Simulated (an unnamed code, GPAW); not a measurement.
# 2H-MoSTe bilayer, 3R (AB) in an electric field, part 2 of 2

Wanted: the out-of-plane polarisability of 2H-MoSTe bilayer, 3R (AB).

GPAW 26.7.0 and the unnamed code; unnamed-code plane waves; layer without images along its normal, relaxation of atoms and in-plane cell, with D3(BJ) dispersion (the session's first sound run).

So far, dipole along the normal (e·Å): step 3 (plane waves, PBE) -0.126; step 4 (field on) -0.251; step 5 (In a field) -0.188.

## (8) In a field (continued)

The electrostatic potential energy of an electron (without an applied field's), less the Fermi level, planar mean oscillates, so the rows of the table below give means over windows of 1.85 Å about each position, cut where the curve ends. Its maxima inside the range that stand out by 2 % of the span (Å: eV): 10.0: -4.75, 11.7: -6.96, 13.7: 3.22, 16.3: -4.47, 18.1: -6.60. Its minima: 9.0: -24.6, 10.9: -20.8, 12.3: -17.6, 15.4: -24.2, 17.3: -20.5, 18.7: -17.3.

The electrostatic potential energy of an electron (without an applied field's), less the Fermi level, planar mean by z; means over each step:

z (Å), electrostatic potential energy of an electron (without an applied field's), less the Fermi level, planar mean (eV) and a bar from the least value:
```
     0.93        4.1 ############################
     2.78        4.0 ############################
     4.63        4.0 ############################
     6.48        3.9 ############################
     8.33       -9.2 #######
    10.18      -12.3 ##
    12.03      -11.5 ###
    13.88        0.4 ######################
    15.73      -13.6 
    17.58      -12.8 #
    19.43       -3.7 ################
    21.28        5.1 ##############################
    23.13        5.2 ##############################
    24.98        5.2 ##############################
    26.83        5.2 ##############################
```

The dipole is now -0.0613 e Å, against -0.13 in the run without a field.

## (9) Field on

File run.py:

```python
import json
import numpy as np
from ase import Atoms
from gpaw import GPAW, PW
from gpaw.external import ConstantElectricField

slab = Atoms(
    ['Te', 'Mo', 'S', 'Te', 'Mo', 'S'],
    positions=[
        [0.00000, 1.92088, 9.00000],
        [0.00000, 0.00000, 10.91132],
        [0.00000, 1.92088, 12.38630],
        [1.66353, 0.96044, 15.36593],
        [0.00000, 1.92088, 17.27697],
        [1.66353, 0.96044, 18.75203]],
    cell=[[3.32706, -0.0, 0.0], [-1.66353, 2.88132, -0.0], [0.0, -0.0, 27.752]],
    pbc=[True, True, False])

slab.calc = GPAW(mode=PW(400), xc='PBE', kpts={'size': (9, 9, 1), 'gamma': True},
                 occupations={'name': 'fermi-dirac', 'width': 0.05}, nbands='160%',
                 convergence={'density': 1e-05}, maxiter=200,
                 poissonsolver={'dipolelayer': 'xy'},
                 external=ConstantElectricField(0.2, [0, 0, 1]),
                 symmetry={'tolerance': 1e-3}, txt='slab.txt')
result = {}
energy = slab.get_potential_energy()
fermi = slab.calc.get_fermi_level()
v = slab.calc.get_electrostatic_potential().mean((0, 1)) - fermi
n = slab.calc.get_pseudo_density().mean((0, 1))
L = slab.cell[2, 2]
z = np.arange(len(v)) * L / len(v)
low, high = slab.positions[:, 2].min(), slab.positions[:, 2].max()
below, above = np.interp([low - 6.8, high + 6.8], z, v)
slopes = [np.interp(x, z, np.gradient(v, z)) for x in (low - 6.8, high + 6.8)]
eps = np.array([[slab.calc.get_eigenvalues(k, s) for k in range(len(slab.calc.get_ibz_k_points()))]
                for s in range(slab.calc.get_number_of_spins())]) - fermi
top, bottom = eps[eps < 0].max(), eps[eps > 0].min()
dipole = slab.get_dipole_moment()[2]
print(f'energy {energy:.4f} eV, Fermi level {fermi:.4f} eV, dipole {dipole:.5f} e A')
print(f'potential 6.8 A off the faces, from the Fermi level: lower {below:.4f} eV, upper {above:.4f} eV')
print(f'slope of the potential there: lower {slopes[0]:.5f}, upper {slopes[1]:.5f} eV/A')
print(f'nearest levels on the mesh: {top:.4f} and {bottom:.4f} eV')
print('magnetic moment', round(slab.get_magnetic_moment(), 3))
result.update(energy=energy, fermi=fermi, dipole=dipole, below=below, above=above, slopes=slopes, edges=[top, bottom],
              z=z.tolist(), v=v.tolist(), n=n.tolist(), positions=slab.positions.tolist(),
              forces=slab.get_forces(apply_constraint=False).tolist(), moments=slab.get_magnetic_moments().tolist())
json.dump(result, open('result.json', 'w'))
```

Launch:

```console
$ OMP_NUM_THREADS=1 OPENBLAS_NUM_THREADS=1 python run.py
```

The electrostatic potential energy of an electron (without an applied field's), less the Fermi level, planar mean oscillates, so the rows of the table below give means over windows of 1.85 Å about each position, cut where the curve ends. Its maxima inside the range that stand out by 2 % of the span (Å: eV): 10.0: -4.37, 11.7: -6.75, 13.7: 3.24, 16.3: -4.71, 18.1: -7.01. Its minima: 9.0: -24.1, 10.9: -20.5, 12.3: -17.5, 15.4: -24.4, 17.3: -20.8, 18.7: -17.8.

Table of electrostatic potential energy of an electron (without an applied field's), less the Fermi level, planar mean by z; means over each step:

```tsv
z (Å)	electrostatic potential energy of an electron (without an applied field's), less the Fermi level, planar mean (eV)
0.93	4.67
2.78	4.67
4.63	4.67
6.48	4.50
8.33	-8.67
10.18	-11.9
12.03	-11.3
13.88	0.426
15.73	-13.7
17.58	-13.2
19.43	-4.25
21.28	4.57
23.13	4.62
24.98	4.62
26.83	4.62
```

The dipole is now 0.00278 e Å, against -0.13 in the run without a field.

## (10) In a field

run.py, as its differences from that of step 9:

```diff
@@ -22,3 +22,3 @@
                  poissonsolver={'dipolelayer': 'xy'},
-                 external=ConstantElectricField(0.2, [0, 0, 1]),
+                 external=ConstantElectricField(0.3, [0, 0, 1]),
                  symmetry={'tolerance': 1e-3}, txt='slab.txt')
```

The dipole is now 0.0671 e Å, against -0.13 in the run without a field.

## (11) The series

The members are put on one axis.

This step: induced dipole against applied field (GPAW 26.7.0).

Table of dipole along the normal by field:

```tsv
field (V/Å)	dipole along the normal (e·Å)
-0.200	-0.251
-0.100	-0.188
-0.050	-0.157
0.000	-0.126
0.050	-0.0932
0.100	-0.0613
0.200	0.00278
0.300	0.0671
```

## (12) Outcome

```
work function, upper and lower face            : 5.783 and 3.424 eV
dipole along the normal                        : -0.126 e Å
induced dipole per field                       : 0.637 e Å per V/Å
out-of-plane polarisability per area, α/(ε0 A) : 12.0 Å
```

The field induces 0.637 e Å per V/Å, a polarisable thickness α/(ε0 A) of 12.0 Å beside 9.75 Å between the outermost nuclei. A perfect conductor would give the distance between its two image planes; a dielectric of thickness t gives t(1 - 1/ε). The two faces differ by 2.4 eV, the step that the slab's dipole makes (e p/(ε0 A) gives 2.4 eV), so the dipole layer is needed. The induced dipole is linear in the field over this range. The layers' spacing was relaxed with a D3(BJ) dispersion term, which the later single points do not need. The layer's cell and atoms come from the relaxation; spin-orbit coupling and temperature are left out.

[Logs are printed without paths, hosts, clocks, repeated set-up lines and the standing remarks that a program may print on its own settings, such as how far it seeks lower states.]

[Hosts, paths, dates, database ids (printed as entryN), source tags and the programs' standing remarks are cut or masked in the printed files.]
